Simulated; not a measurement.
## What CaTiO3 (model cell, started as cubic perovskite with Ti in the octahedra) distorts into

Which phase does CaTiO3 (model cell, started as cubic perovskite with Ti in the octahedra) fall into along its unstable mode, and how much energy does it gain?

Method: DFT PBEsol, scalar-relativistic, plane waves, PAW; PAW set soft_1.

### 1. Starting point

It takes space group Pm-3m (No. 221, cubic). Conventional cell: a = 3.841 Å, b = 3.841 Å, c = 3.841 Å, α = 90.00°, β = 90.00°, γ = 90.00°. Nearest to Ca lie 12 O at 2.72 Å. Ti has 6 O at 1.92 Å nearest. O has 2 Ti at 1.92 Å and 4 Ca at 2.72 Å nearest. Farther neighbours and most contacts between anions are not listed.

### 2. Phonons on a q mesh

The cell comes from relaxations at this level that are not shown. Stability and thermal properties need the whole zone. Linear response on a 4×4×4 q mesh gives force constants as far as a supercell of that size would, and the tensors from the zone-centre run are typed in so that the long-range dipole term is interpolated apart.

The input, input.yaml:

```yaml
crystal:
  lattice:
    - [3.8414739575, 0.0, 0.0]
    - [0.0, 3.8414739575, 0.0]
    - [0.0, 0.0, 3.8414739575]
  atoms:
    - { symbol: Ca, position: [0.0, 0.0, 0.0] }
    - { symbol: Ti, position: [0.5, 0.5, 0.5] }
    - { symbol: O, position: [0.5, 0.5, 0.0] }
    - { symbol: O, position: [0.5, 0.0, 0.5] }
    - { symbol: O, position: [0.0, 0.5, 0.5] }
kpoints:
  mp_grid: { grid: [8, 8, 8] }
hamiltonian:
  xc: pbesol
  pseudopotentials: { kind: paw, paw: { folder: soft_1 }, xc_functional: pbe }
scf:
  occupations: { method: fixed }
output:
  eigenvalues: true
phonons:
  method: dfpt
  qmesh: [4, 4, 4]
  temperatures: { t_max: 1000, t_step: 50 }
  qpath:
    path:
      - [[0.0, 0.0, 0.0], [0.0, 0.5, 0.0], [0.5, 0.5, 0.0], [0.0, 0.0, 0.0], [0.5, 0.5, 0.5], [0.0, 0.5, 0.0]]
      - [[0.5, 0.5, 0.5], [0.5, 0.5, 0.0]]
    npoints: 10
  non_analytic_term:
    high_frequency_dielectric_tensor: [[6.2775, 0.0, 0.0], [0.0, 6.2775, 0.0], [0.0, 0.0, 6.2775]]
    born_effective_charges:
      - { species: Ca, tensor: [[2.5789, 0.0, 0.0], [0.0, 2.5789, 0.0], [0.0, 0.0, 2.5789]] }
      - { species: Ti, tensor: [[7.2581, 0.0, 0.0], [0.0, 7.2581, 0.0], [0.0, 0.0, 7.2581]] }
      - { species: O, tensor: [[-2.0228, 0.0, 0.0], [0.0, -2.0228, 0.0], [0.0, 0.0, -5.7914]] }
      - { species: O, tensor: [[-2.0228, 0.0, 0.0], [0.0, -5.7914, 0.0], [0.0, 0.0, -2.0228]] }
      - { species: O, tensor: [[-5.7914, 0.0, 0.0], [0.0, -2.0228, 0.0], [0.0, 0.0, -2.0228]] }
    source: "zone-centre run at this cell"
```

On the command line:

```bash
dft run input.yaml --threads 8 --pin off --max-ram 16384MiB --backend cpu --events-out ev --progress --plain --runs-dir out
```

Numbers of over 12 decimals in the logs are rounded to 6 here.

What it wrote:

```text
Engine: dft, x86_64-unknown-linux-gnu
Pseudopotentials: kind: paw
Pseudopotential: Ca, paw, valence charge 10, recommended cutoff 420 eV (normal), soft_1/Ca.paw
Pseudopotential: Ti, paw, valence charge 12, recommended cutoff 420 eV (normal), soft_1/Ti.paw
Pseudopotential: O, paw, valence charge 6, recommended cutoff 420 eV (normal), soft_1/O.paw
Functional definition: PBEsol
  exchange = pbesol_x
  correlation = pbesol_c
Crystal: 5 atoms, lattice volume = 56.688 Å³
Basis set: ecut = 420 eV, 1141 PW (Γ), exchange–correlation on 54×54×54 points (8 copies of the dense FFT grid, shifted against one another)
Bands: 25, of which v1, the nominal top of the filled ones, is band 20 counted from 1 (19 counted from 0)
Symmetry: 48 space group operations
k-points: 35 of 512
Non-local potential: Ca, projectors of the file, l = 0: 3, l = 1: 2, l = 2: 2
Non-local potential: Ti, projectors of the file, l = 0: 3, l = 1: 2, l = 2: 3, l = 3: 1
Non-local potential: O, projectors of the file, l = 0: 2, l = 1: 2, l = 2: 1
PAW form: soft (Blöchl's): semilocal exchange-correlation on the pseudo side does not see the compensation charge
PAW frozen core: Ca, regenerated for the run's functional, and the local potential with it (the file was generated under x = pbe(κ = 0.804, μ = 0.219515), c = pbe(β = 0.066725))
PAW frozen core: Ti, regenerated for the run's functional, and the local potential with it (the file was generated under x = pbe(κ = 0.804, μ = 0.219515), c = pbe(β = 0.066725))
PAW frozen core: O, regenerated for the run's functional, and the local potential with it (the file was generated under x = pbe(κ = 0.804, μ = 0.219515), c = pbe(β = 0.066725))
PAW one-centre angular grid: Ca, 110 points (default); XC on 64 Gauss nodes
PAW one-centre angular grid: Ti, 590 points (default); XC on 64 Gauss nodes
PAW one-centre angular grid: O, 110 points (default); XC on 64 Gauss nodes
Initial density: superposition of atomic densities (chi_scale 0.1, normalization cell, long waves kept (reshape's long-wave potential 0.00 eV rms))
Initial wavefunctions: pseudopotential atomic-orbital guess
Functional: x = pbesol(κ = 0.804, μ = 0.123457), c = pbesol(β = 0.046)
SCF iter   1: F=—  HF=-5958.733941 eV  |F-HF|=—  |Δ(HF+E_count)|=         —  Δρ=5.74e-2  dr2=1.53e0  ethr=3.10e-3  ⟨swp⟩=4.8  Hψ=3505  notcnv=0  defer=59
preconditioner: auto → Resta (q_TF=auto, 2.574 Å⁻¹)  ε∞=5.0  [insulator: Δε(μ)=1.828 eV  Ē_g=13.510 eV  n_scr=18 (ndim 8)  ℏωp=27.0 eV  f_vac=0.000  ε∞_Penn≈5.0]
SCF iter   2: F=—  HF=-5958.437704 eV  |F-HF|=—  |Δ(HF+E_count)|=   2.96e-1  Δρ=2.77e-2  dr2=3.86e-1  ethr=3.10e-3  ⟨swp⟩=2.4  Hψ=1815  notcnv=0  defer=62
SCF iter   3: F=—  HF=-5958.419901 eV  |F-HF|=—  |Δ(HF+E_count)|=   1.78e-2  Δρ=1.45e-2  dr2=8.88e-2  ethr=9.66e-4  ⟨swp⟩=2.8  Hψ=2009  notcnv=0  defer=74
SCF iter   4: F=—  HF=-5958.412486 eV  |F-HF|=—  |Δ(HF+E_count)|=   7.41e-3  Δρ=6.57e-3  dr2=2.25e-2  ethr=2.22e-4  ⟨swp⟩=2.8  Hψ=1382  notcnv=0  defer=81
SCF iter   5: F=—  HF=-5958.411603 eV  |F-HF|=—  |Δ(HF+E_count)|=   8.83e-4  Δρ=1.96e-3  dr2=1.87e-3  ethr=5.61e-5  ⟨swp⟩=2.5  Hψ=1253  notcnv=0  defer=92
SCF iter   6: F=—  HF=-5958.412073 eV  |F-HF|=—  |Δ(HF+E_count)|=   4.70e-4  Δρ=4.26e-4  dr2=1.00e-4  ethr=4.66e-6  ⟨swp⟩=2.1  Hψ=1270  notcnv=0  defer=95
SCF iter   7: F=—  HF=-5958.412151 eV  |F-HF|=—  |Δ(HF+E_count)|=   7.79e-5  Δρ=7.31e-5  dr2=3.31e-6  ethr=2.51e-7  ⟨swp⟩=2.2  Hψ=1253  notcnv=0  defer=58
SCF iter   8: F=—  HF=-5958.412150 eV  |F-HF|=—  |Δ(HF+E_count)|=   1.59e-6  Δρ=1.11e-5  dr2=6.82e-8  ethr=8.26e-9  ⟨swp⟩=2.3  Hψ=1394  notcnv=0  defer=53
SCF iter   9: F=—  HF=-5958.412150 eV  |F-HF|=—  |Δ(HF+E_count)|=   2.95e-8  Δρ=1.52e-6  dr2=1.03e-9  ethr=1.71e-10  ⟨swp⟩=2.1  Hψ=1320  notcnv=0  defer=53
SCF iter  10: F=—  HF=-5958.412150 eV  |F-HF|=—  |Δ(HF+E_count)|=  1.99e-10  Δρ=2.05e-7  dr2=1.56e-11  ethr=2.57e-12  ⟨swp⟩=2.0  Hψ=1252  notcnv=0  defer=53
SCF iter  11: F=-5958.412150 eV  HF=-5958.412150 eV  |F-HF|=9.09e-13  |Δ(HF+E_count)|=  2.73e-12  Δρ=2.96e-8  dr2=5.50e-13  ethr=1.00e-12  ⟨swp⟩=11.0  Hψ=5211  notcnv=0
SCF 1 converged in 11 iterations: F = -5958.412150 eV  dr2 = 5.50e-13
  greatest PAW one-centre occupation: 0.998 electrons in one spin orbital (limit 2), on the Ti atom at site 1 (counted from 0), in its partial waves of l = 0
NSCF: frozen V_eff on 35 k-points
NSCF: frozen V_eff on 125 k-points
DFPT response loops at q = (0, 0, 0) (fractional): preconditioner auto → none (the input reference at scf.mixing.eps_inf says where Resta's filter doesn't serve); β = 0.50; Broyden in place of MSR1
NSCF: frozen V_eff on 400 k-points
DFPT response loops at q = (0, 0, 0.25) (fractional): preconditioner auto → Resta (q_TF=auto, 2.574 Å⁻¹)  ε∞=5.6 (no band partly filled); β = 1.00, the filter's whole step (`scf.mixing.beta` (0.50) is not read by the response loops at its default; to damp them type it under 1.00, their step now; it binds the ground state too); Broyden in place of MSR1
NSCF: frozen V_eff on 250 k-points
DFPT response loops at q = (0, 0, -0.5) (fractional): mixed as the last ones told, above
NSCF: frozen V_eff on 640 k-points
DFPT response loops at q = (0, 0.25, 0.25) (fractional): mixed as the last ones told, above
NSCF: frozen V_eff on 400 k-points
DFPT response loops at q = (0, 0.25, -0.5) (fractional): mixed as the last ones told, above
NSCF: frozen V_eff on 250 k-points
DFPT response loops at q = (0, -0.5, -0.5) (fractional): mixed as the last ones told, above
NSCF: frozen V_eff on 1024 k-points
DFPT response loops at q = (0.25, 0.25, 0.25) (fractional): mixed as the last ones told, above
NSCF: frozen V_eff on 640 k-points
DFPT response loops at q = (0.25, 0.25, -0.5) (fractional): mixed as the last ones told, above
NSCF: frozen V_eff on 400 k-points
DFPT response loops at q = (0.25, -0.5, -0.5) (fractional): mixed as the last ones told, above
NSCF: frozen V_eff on 250 k-points
DFPT response loops at q = (-0.5, -0.5, -0.5) (fractional): mixed as the last ones told, above
SCF converged after 11 iterations
Free energy (F): -5958.412150 eV
Harris-Foulkes:  -5958.412150 eV  (|F-HF|=9.09e-13)
Internal energy: -5958.412150 eV  (E = F + TS)
E sigma→0 (E₀):  -5958.412150 eV
Fermi energy:    9.386389 eV
--- Per-component energies (eV) ---
  E_band       = -275.863639
  E_kinetic    = 1039.873223
  E_local      = -2489.271646  (includes V_loc(G=0)·N_el)
  E_nonlocal   = 307.181632
  E_hartree    = 908.755889
  E_xc         = -456.940023
  E_vxc        = -579.173273  (∫ρ·V_xc dr)
  E_paw        = -2329.262140  (= ΣΔE_a)
  E_vpaw       = -371.987595  (= ΣTr[D̂ρ^β])
  E_aug_tail   = 0.002268  (compensation charges beyond the density's cutoff)
  E_ewald      = -2939.115396
  E_core_change = 0.364043  (= ΣΔE_core)
  E_smearing   = -0.000000  (= −TS)
  E_closure    = 0.000000  (closes the sum)
  Σ components = -5958.412150   (vs F -5958.412150, Δ=0.00e0)
--- Band table (eV; the first three rows and the last of 35) ---
  k-point 0: bands = [... 16 lower, 8.1539, 8.9513, 8.9513, 8.9513, 11.2801, 11.2801, 11.2801, 13.9229, ... 1 higher]
  k-point 1: bands = [... 16 lower, 8.0114, 8.4216, 8.8591, 8.8591, 11.3086, 11.6650, 11.6650, 14.0163, ... 1 higher]
  k-point 2: bands = [... 16 lower, 7.4610, 7.7002, 8.7453, 8.7453, 11.3800, 12.4422, 12.4422, 14.0695, ... 1 higher]
  k-point 34: bands = [... 16 lower, 4.9663, 9.3864, 9.3864, 9.3864, 14.0947, 14.0947, 14.0947, 15.1710, ... 1 higher]
--- Phonons (Γ-DFPT): 4 representative perturbations + reference (Σ response iterations 12) ---
  ASR residual: 1.943e-4 → 0.000e0 eV/Å²; symmetrization residual: 7.045e-6 eV/Å²
  ASR residual per site (eV/Å²): 3.82e-6 4.64e-5 1.94e-4 1.94e-4 1.94e-4
  Γ frequencies (cm⁻¹): -141.97 -141.97 -141.97 0.00 0.00 0.00 148.06 148.06 148.06 173.81 173.81 173.81 586.30 586.30 586.30
--- Phonons (arbitrary-q DFPT): 10 irreducible q on the 4×4×4 mesh ---
  q = [0.0000, 0.0000, 0.0000] (star 1, of the zone-centre solve; hermiticity 8.98e-7, symmetrization 3.28e-13): -141.97 -141.97 -141.97 -0.00 0.00 0.00 148.06 148.06 148.06 173.81 173.81 173.81 586.30 586.30 586.30
  q = [0.0000, 0.0000, 0.2500] (star 6, 9 solved perturbations in 1560 linear systems a pass and spin channel, the states on 200 of 512 k-point pairs; hermiticity 2.28e-7, symmetrization 2.71e-14): -95.31 -95.31 76.49 76.49 155.24 155.78 155.78 184.58 212.08 222.30 222.30 472.48 576.51 576.51 825.60
  q = [0.0000, 0.0000, -0.5000] (star 3, 9 solved perturbations in 975 linear systems a pass and spin channel, the states on 125 of 512 k-point pairs; hermiticity 1.88e-7, symmetrization 4.87e-14): 42.80 42.80 84.76 84.76 130.29 130.29 199.94 209.55 262.42 284.13 284.13 528.77 564.88 564.88 809.91
  q = [0.0000, 0.2500, 0.2500] (star 12, 9 solved perturbations in 2460 linear systems a pass and spin channel, the states on 320 of 512 k-point pairs; hermiticity 2.65e-7, symmetrization 2.22e-14): -94.76 -44.92 50.53 102.77 131.36 181.70 200.25 204.37 229.48 319.08 363.47 469.44 566.43 590.84 845.96
  q = [0.0000, 0.2500, -0.5000] (star 12, 15 solved perturbations on 200 of 512 k-point pairs; hermiticity 1.98e-7, symmetrization 1.13e-14): -100.51 53.58 61.25 68.49 127.01 192.08 210.00 238.33 282.13 384.66 386.74 515.98 554.35 582.38 841.31
  q = [0.0000, -0.5000, -0.5000] (star 3, 9 solved perturbations in 975 linear systems a pass and spin channel, the states on 125 of 512 k-point pairs; hermiticity 2.09e-7, symmetrization 1.40e-13): -197.19 18.64 18.64 75.84 127.31 234.04 234.04 280.00 280.00 437.67 494.95 494.95 541.60 573.82 853.36
  q = [0.2500, 0.2500, 0.2500] (star 8, 4 solved perturbations in 1376 linear systems a pass and spin channel, the states on 512 of 512 k-point pairs; hermiticity 2.25e-7, symmetrization 1.01e-13): -79.91 -79.91 -68.89 74.73 74.73 88.46 297.31 302.15 302.15 365.43 365.43 465.27 578.80 578.80 865.14
  q = [0.2500, 0.2500, -0.5000] (star 12, 9 solved perturbations in 2460 linear systems a pass and spin channel, the states on 320 of 512 k-point pairs; hermiticity 1.80e-7, symmetrization 8.72e-14): -120.98 -86.01 -59.07 68.00 73.21 96.69 298.48 311.83 374.85 382.28 404.39 501.23 565.38 571.97 865.87
  q = [0.2500, -0.5000, -0.5000] (star 6, 9 solved perturbations in 1560 linear systems a pass and spin channel, the states on 200 of 512 k-point pairs; hermiticity 1.97e-7, symmetrization 1.16e-14): -202.71 -107.94 -107.94 86.42 86.42 87.78 316.39 371.35 371.35 430.78 477.34 477.34 554.70 560.09 876.20
  q = [-0.5000, -0.5000, -0.5000] (star 1, 4 solved perturbations in 350 linear systems a pass and spin channel, the states on 125 of 512 k-point pairs; hermiticity 9.27e-8, symmetrization 7.98e-14): -208.25 -208.25 -208.25 94.87 94.87 94.87 423.85 423.85 423.85 445.77 445.77 445.77 544.91 544.91 888.63
  sum rule: each row above includes the acoustic sum rule's correction from the zone centre's row sums; it moved no ω² by more than (1.82 cm⁻¹)²
  mesh force constants: q→R imaginary residual 1.40e-18; ASR residual 1.943e-4 → 0.000e0 eV/Å²; symmetrization residual 1.776e-14 eV/Å²
  interpolated dispersion: 63 rows × 15 modes
  density of states and harmonic sums: on the 16×16×16 q-mesh, interpolated from the force constants of a 4×4×4 supercell (with the dipole–dipole term of supplied tensors)
  largest difference from the sums on the solved wave vectors: F 6.61e-2 eV, S 9.08e-5 and C_V 2.45e-5 eV/K
  zero-point energy: 0.272969 eV/cell   skipped modes (ω ≤ 0): 315, of them read as no rigid motion or as one in doubt: 312 (1.870e0 modes/cell left out, lowest -208.25 cm⁻¹)   left out of the sums: 1.25e-1 of the cell's modes: C_V's classical limit lies that fraction below 3 k_B per atom; for a crystal, a wire or a layer, F and S can be off by more, and a phonons.interpolated_qmesh denser along its periods is the remedy for the sampling
```

Run time: 6.2 min. Hardware: 8 threads of Intel Xeon at 2.70GHz, shared host; peak memory 2.1 GiB.

Reading the cycles: dr2 is the Hartree energy of the density residual (eV), the measure of convergence; HF is the Harris–Foulkes estimate of the energy, which meets the free energy F at convergence.

Numbers from this step:

| Quantity | Value |
| --- | --- |
| gap on the k-mesh | 1.894 eV |
| volume per atom | 11.34 Å³ |
| sum-rule residual before enforcement | 1.94e-4 eV/Å² |
| lowest frequency on the path | -208.2 cm⁻¹ |
| point group | m-3m |
| highest frequency on the path or at a solved wavevector | 888.6 cm⁻¹ |
| highest optical mode at the zone centre (no LO-TO term) | 586.3 cm⁻¹ |
| lowest optical zone-centre mode | -142.0 cm⁻¹ |
| lowest mode on the q mesh (acoustic modes at Γ apart) | -208.2 cm⁻¹ |

Frequencies (cm⁻¹) solved at each irreducible wavevector; negative means imaginary. Frequencies by wavevector, by row:

```
q in reciprocal lattice units  star  mode 1  mode 2  mode 3  mode 4  mode 13  mode 14  mode 15
                        0 0 0     1    -142    -142    -142       0    586.3    586.3    586.3
                     0 0 0.25     6   -95.3   -95.3    76.5    76.5    576.5    576.5    825.6
                     0 0 -0.5     3    42.8    42.8    84.8    84.8    564.9    564.9    809.9
                  0 0.25 0.25    12   -94.8   -44.9    50.5   102.8    566.4    590.8      846
                  0 0.25 -0.5    12  -100.5    53.6    61.2    68.5    554.4    582.4    841.3
                  0 -0.5 -0.5     3  -197.2    18.6    18.6    75.8    541.6    573.8    853.4
               0.25 0.25 0.25     8   -79.9   -79.9   -68.9    74.7    578.8    578.8    865.1
               0.25 0.25 -0.5    12    -121     -86   -59.1      68    565.4      572    865.9
               0.25 -0.5 -0.5     6  -202.7  -107.9  -107.9    86.4    554.7    560.1    876.2
               -0.5 -0.5 -0.5     1  -208.2  -208.2  -208.2    94.9    544.9    544.9    888.6
```

Interpolated from a 4×4×4 q mesh, with the LO-TO term (at Γ the limit along the path; where Γ stands inside the path, tables give the limit on arrival). The phonon branches at the labelled points (cm⁻¹):

```
    point  branch 1  branch 2  branch 3  branch 4  branch 12  branch 13  branch 14  branch 15
        Γ      -142      -142         0         0        429        586        586        830
  halfway       -95       -95        76        76        472        576        576        826
        X        43        43        85        85        529        565        565        810
  halfway      -100        54        61        68        516        554        582        841
        M      -197        19        19        76        495        542        574        853
  halfway       -95       -45        50       103        469        566        591        846
        Γ      -142      -142         0         0        429        586        586        830
  halfway       -80       -80       -69        75        465        579        579        865
        R      -208      -208      -208        95        446        545        545        889
  halfway      -121       -86       -59        68        501        565        572        866
        X        43        43        85        85        529        565        565        810
jump to R      -208      -208      -208        95        446        545        545        889
  halfway      -203      -108      -108        86        477        555        560        876
        M      -197        19        19        76        495        542        574        853
```

Symmetry leaves 10 wavevectors to solve. The lowest mode among them, the acoustic zeros apart, lies at q = (-0.5, -0.5, -0.5) and is imaginary, 208.2i cm⁻¹, so the energy falls along it.

### 3. The mode frozen in, largest atomic shift 0 Å

The mode followed lies at q = (-0.5, -0.5, -0.5) with frequency 208.2i cm⁻¹ and is 3-fold degenerate, the softest among the wavevectors solved. At small amplitude the distorted cell has space group no. 74 by a symmetry search on the positions. The undistorted cell that holds it gives the zero of energy on the same k mesh.

System of this step: CaTiO3 (model cell, started as cubic perovskite with Ti in the octahedra). Symmetry: Pm-3m, No. 221, cubic system. The conventional cell has a = 3.841 Å, b = 3.841 Å, c = 3.841 Å, α = 90.00°, β = 90.00°, γ = 90.00°. Ca has 12 O at 2.72 Å nearest. Ti has 6 O at 1.92 Å nearest. Nearest to O lie 2 Ti at 1.92 Å and 4 Ca at 2.72 Å. Farther neighbours and most contacts between anions are not listed.

The input, input.yaml:

```yaml
crystal:
  lattice:
    - [3.8414739575, 3.8414739575, 0.0]
    - [3.8414739575, 0.0, 3.8414739575]
    - [3.8414739575, 0.0, -3.8414739575]
  atoms:
    - { symbol: Ca, position: [0.0, 0.5, 0.5] }
    - { symbol: Ca, position: [0.0, 0.0, 0.0] }
    - { symbol: Ti, position: [0.5, 0.25, 0.75] }
    - { symbol: Ti, position: [0.5, 0.75, 0.25] }
    - { symbol: O, position: [0.5, 0.5, 0.5] }
    - { symbol: O, position: [0.5, 0.0, 0.0] }
    - { symbol: O, position: [0.0, 0.5, 0.0] }
    - { symbol: O, position: [0.0, 0.0, 0.5] }
    - { symbol: O, position: [0.5, 0.0, 0.5] }
    - { symbol: O, position: [0.5, 0.5, 0.0] }
kpoints:
  mp_grid: { grid: [8, 8, 8] }
hamiltonian:
  xc: pbesol
  pseudopotentials: { kind: paw, paw: { folder: soft_1 }, xc_functional: pbe }
scf:
  occupations: { method: gaussian, width: 0.02 }
output:
  forces: true
  stress: true
  eigenvalues: true
```

What it wrote:

```text
[...]
Crystal: 10 atoms, lattice volume = 113.377 Å³
Basis set: ecut = 420 eV, 2229 PW (Γ), exchange–correlation on 80×80×80 points (8 copies of the dense FFT grid, shifted against one another)
Bands: 50, of which v1, the nominal top of the filled ones, is band 40 counted from 1 (39 counted from 0)
Symmetry: 96 space group operations
[...]
k-points: 29 of 512
[...]
k-point 0: bands = [... 36 lower, 8.9512, 9.3863, 9.3863, 9.3863, 11.2801, 11.2801, 11.2801, 13.9229, ... 5 higher]
  k-point 1: bands = [... 36 lower, 8.7957, 9.2609, 9.2609, 9.3335, 11.4518, 11.4987, 11.4987, 13.9769, ... 5 higher]
  k-point 2: bands = [... 36 lower, 8.4949, 8.9524, 8.9524, 9.1861, 11.8513, 11.9572, 11.9572, 13.6968, ... 5 higher]
  k-point 28: bands = [... 36 lower, 8.0497, 8.0497, 8.6718, 8.6718, 12.5265, 12.5265, 13.4046, 13.4046, ... 5 higher]
[key lines of the parts left out:]
SCF converged after 8 iterations
Free energy (F): -11916.824371 eV
Fermi energy:    10.333217 eV
P = ⅓ Tr σ = -0.0050 GPa (-0.050 kbar)
```

Run time: 2.5 s. Hardware: 8 threads; peak memory 0.67 GiB; 14 s of CPU time.

Numbers from this step:

```yaml
pressure: -0.004983 GPa
energy_from_the_undistorted_cell: 0 meV/atom
```

At this level the gap is 1.89 eV on the k-mesh of the self-consistent run, which can miss the band edges.

(Continued in part 2 of 3.)

[Logs are printed without paths, hosts, clocks, repeated set-up lines and the standing remarks that a program may print on its own settings, such as how far it seeks lower states.]

[Hosts, paths, dates, database ids (printed as entryN), source tags and the programs' standing remarks are cut or masked in the printed files.]
